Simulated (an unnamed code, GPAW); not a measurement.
# Geometry or basis: what sets the conductance of pentane-1,5-dithiol between two Al chains, part 3 of 3

Aim: the conductance of pentane-1,5-dithiol between two Al chains after relaxation, and whether geometry, basis or functional moves it most.

GPAW 26.7.0 and the unnamed code; unnamed-code plane waves; relaxation of the junction with the lead ends held; PAW set soft_1 (the session's first sound run).

So far, transmission at the Fermi level (one spin): step 3 (plane-wave reference (PBE)) 3.0e-5; step 5 (GPAW, szp: basis = "szp(dzp)", PBE, GPAW) 4.1e-5; step 6 (GPAW, sz: basis = "sz(dzp)", PBE, GPAW) 4.1e-5; step 7 (revPBE in the dzp basis: xc = "revPBE") 2.9e-5; step 8 (without the relaxation: geometry = "as built", PBE, GPAW) 0.0848. Also open channels of the lead at the Fermi level (one spin): 2 in steps 3, 4, 7 and 8.

### 10. The levels side by side (continued)

Transmission, zone mean, sum over the listed spins against energy, zero at the Fermi level:

| energy (eV) | pw-pbe | dzp | szp | sz | dzp-revPBE | asbuilt |
| --- | --- | --- | --- | --- | --- | --- |
| -2.0000 | 1.1e-4 | 2.3e-7 | 1.3e-6 | 1.7e-6 | 5.2e-7 | 0.915 |
| -1.7500 | 6.5e-7 | 1.8e-6 | 3.6e-6 | 4.0e-7 | 1.0e-6 | 6.5e-5 |
| -1.5000 | 0.827 | 0.270 | 0.0129 | 9.6e-13 | 0.386 | 2.1e-5 |
| -1.2500 | 0 | 5.2e-12 | 4.1e-13 | 1.1e-16 | 5.0e-12 | 6.4e-12 |
| -1.0000 | 0 | 7.0e-16 | 1.1e-13 | 5.3e-14 | 5.5e-16 | 7.4e-14 |
| -0.7500 | 0 | 1.7e-13 | 1.0e-14 | 2.9e-16 | 1.5e-13 | 3.8e-14 |
| -0.5000 | 0 | 3.3e-15 | 7.6e-16 | 3.2e-15 | 3.1e-15 | 1.6e-13 |
| -0.2500 | 2.4e-5 | 2.2e-5 | 2.3e-5 | 2.6e-5 | 2.1e-5 | 0.0273 |
| 0.0000 | 3.0e-5 | 3.1e-5 | 4.1e-5 | 4.1e-5 | 2.9e-5 | 0.0848 |
| 0.2500 | 1.7e-5 | 1.9e-5 | 3.2e-5 | 3.5e-5 | 1.8e-5 | 2.7e-4 |
| 0.5000 | 4.6e-6 | 6.5e-6 | 1.6e-5 | 2.1e-5 | 5.9e-6 | 1.4e-4 |
| 0.7500 | 1.9e-6 | 1.4e-6 | 3.7e-6 | 4.4e-5 | 1.3e-6 | 2.5e-4 |
| 1.0000 | 6.3e-5 | 4.0e-5 | 3.3e-4 | 3.0e-4 | 5.7e-6 | 5.4e-4 |
| 1.2500 | 0.0361 | 0.0201 | 0.176 | 0.0596 | 0.0112 | 7.7e-4 |
| 1.3250 | 0.175 | 0.110 | 0.458 | 0.202 | 0.0643 | 8.2e-4 |
| 1.3750 | 0.305 | 0.239 | 0.405 | 0.237 | 0.166 | 8.5e-4 |
| 1.4000 | 0.333 | 0.294 | 0.331 | 0.217 | 0.230 | 8.6e-4 |
| 1.4250 | 0.325 | 0.319 | 0.257 | 0.184 | 0.282 | 8.7e-4 |
| 1.5000 | 0.202 | 0.238 | 0.114 | 0.0931 | 0.273 | 9.1e-4 |
| 1.7500 | 0.0295 | 0.0328 | 0.0205 | 0.0163 | 0.0394 | 0.00104 |
| 2.0000 | 0.0108 | 0.0115 | 0.0101 | 0.00735 | 0.0128 | 0.00116 |

### 11. SCF mesh 1×1×1

The SCF mesh sets the Fermi level of the repeated cell.

This step: GPAW LCAO, PAW setups; Landauer transmission from Green's functions with principal layers (ASE), zero bias (GPAW 26.7.0).

File run.py:

```python
import json
import numpy as np
from ase import Atoms
from ase.transport.calculators import TransportCalculator
from gpaw import GPAW, FermiDirac
from gpaw.lcao.tools import get_lcao_hamiltonian
from scipy.linalg import eigh

# The junction with lead layers at both ends, along the third cell vector
device = Atoms(
    ['Al', 'Al', 'Al', 'Al', 'Al', 'Al', 'Al', 'S', 'H', 'H', 'C', 'C', 'H', 'H', 'H', 'C', 'H', 'H', 'H', 'C', 'C', 'H', 'H', 'S', 'Al', 'Al', 'Al', 'Al', 'Al', 'Al', 'Al'],
    positions=[
        [5.92095, 6.08265, 1.20000],
        [5.92095, 6.08265, 3.60000],
        [5.92095, 6.08265, 6.00000],
        [5.92095, 6.08265, 8.40000],
        [5.92095, 6.08265, 10.80000],
        [6.08916, 7.90782, 12.52952],
        [5.90972, 5.83474, 13.96819],
        [5.77968, 4.45398, 15.73295],
        [5.15822, 6.31751, 17.19649],
        [6.91635, 6.03452, 17.21284],
        [5.93511, 5.54353, 17.24166],
        [5.78909, 4.70415, 18.51936],
        [4.81028, 4.19962, 18.50935],
        [6.54895, 3.90709, 18.51486],
        [5.16589, 6.33950, 19.80748],
        [5.92743, 5.54171, 19.80728],
        [6.90611, 6.05057, 19.80717],
        [6.54963, 3.90708, 21.09927],
        [4.81091, 4.19906, 21.10519],
        [5.78955, 4.70389, 21.09507],
        [5.93561, 5.54298, 22.37303],
        [6.91665, 6.03449, 22.40149],
        [5.15836, 6.31669, 22.41858],
        [5.78152, 4.45297, 23.88115],
        [5.90836, 5.83834, 25.64260],
        [6.08037, 7.90890, 27.08546],
        [5.92095, 6.08265, 28.81464],
        [5.92095, 6.08265, 31.21464],
        [5.92095, 6.08265, 33.61464],
        [5.92095, 6.08265, 36.01464],
        [5.92095, 6.08265, 38.41464]],
    cell=[[11.8419, 0.0, 0.0], [0.0, 12.16529, 0.0], [0.0, 0.0, 39.61464]],
    pbc=True)

# One principal layer of the lead: the first 4 atoms of the device
lead = Atoms(
    ['Al', 'Al', 'Al', 'Al'],
    positions=[
        [5.92095, 6.08265, 1.20000],
        [5.92095, 6.08265, 3.60000],
        [5.92095, 6.08265, 6.00000],
        [5.92095, 6.08265, 8.40000]],
    cell=[[11.8419, 0.0, 0.0], [0.0, 12.16529, 0.0], [0.0, 0.0, 9.6]],
    pbc=True)

settings = dict(mode='lcao', basis='dzp', xc='PBE', h=0.2,
                occupations=FermiDirac(0.1), maxiter=250,
                mixer=dict(beta=0.1, nmaxold=8, weight=100.0),
                convergence=dict(density=0.0001))
energies = np.arange(-2, 2 + 1e-9, 0.025)
eta = 0.0001
n1, n2 = 1, 1
# k and -k transmit alike, so half of the mesh across the current serves
mesh = [(i, j) for i in range(n1) for j in range(n2) if (i, j) <= (-i % n1, -j % n2)]
weights = np.array([1 if (i, j) == (-i % n1, -j % n2) else 2 for i, j in mesh]) / (n1 * n2)

# [... helper functions left out ...]
fermi_lead = ground_state(lead, (1, 1, 12), 'lead.txt')
fermi_device = ground_state(device, (1, 1, 1), 'device.txt')
# [... loop over the mesh left out, but for ...]
        # Shift the lead onto the potential of the device's first layer
        shift = ((H[:, 0, 0] - H0[:, 0, 0]) / S0[0, 0]).real.mean()
# [...]
kT = 8.617333e-5 * 300
bias = [0.1, 0.2, 0.5, 1.0, 1.5, 2.0]
# [... integrals and printing left out ...]
```

Launch:

```bash
OMP_NUM_THREADS=1 OPENBLAS_NUM_THREADS=1 python run.py
```

The setting was moved on purpose (scf_mesh = [1, 1, 1]), yet the results that both runs give agree within 1 %.

Side by side:

| quantity | this run | sound run | difference |
| --- | --- | --- | --- |
| conductance (G₀) | 3.084e-5 | 3.080e-5 | 3.7e-8 |
| thermopower (μV/K) | 3.9533 | 3.9523 | 0.00102 |
| largest misfit of the first principal layer (eV) | 0.050008 | 0.050000 | 8.1e-6 |
| shift that aligns the lead (eV) | 0.011325 | 0.011320 | 5.6e-6 |
| transmission at the Fermi level (one spin) | 3.128e-5 | 3.124e-5 | 3.8e-8 |

### 12. What came out

```yaml
conductance: 3.1e-5 G₀
transmission_at_the_fermi_level_mean_of_the_spins: 3.1e-5
thermopower: 3.95 μV/K
open_channels_of_the_lead_there: 2
```

In words: In the dzp basis the junction conducts 3.1e-5 G₀ at 300 K, with T = 3.1e-5 a spin at the Fermi level; no smaller basis tried comes within 10 % of that conductance. Relaxation moved atoms by up to 3.7 Å and took the conductance from 0.122 to 3.1e-5 G₀, as a ratio a larger change than the step from dzp to the minimal basis. Plane waves (PBE) give T = 3.0e-5 there. The junction is in the tunnelling regime at the Fermi level. Measured against the first run (pw-pbe), the nearest curve is that of dzp-revPBE (r.m.s. 0.044) and the farthest that of asbuilt (0.19). Wall time: 12822 s (pw-pbe), on a shared host; the plane-wave run used 4 threads. Moves of this size go well beyond a change of bond lengths: the free chain atoms or the scatterer took up a new arrangement, and the name in the title describes the start. The leads kept an estimated spacing and the cell its length, so the junction may be under some tension or compression. Semilocal functionals put molecular levels too near the Fermi level, so such conductances usually come out too high, and chain electrodes have a sharper density of states than real ones. An evenly spaced straight chain is an idealisation: free chains tend to dimerise, zigzag or, where a band edge lies near the Fermi level, turn magnetic. The currents use the zero-bias T(E) throughout, which holds only while the bias is small against the distance to the nearest feature.

[Logs are printed without paths, hosts, clocks, repeated set-up lines and the standing remarks that a program may print on its own settings, such as how far it seeks lower states.]

[Hosts, paths, dates, database ids (printed as entryN), source tags and the programs' standing remarks are cut or masked in the printed files.]
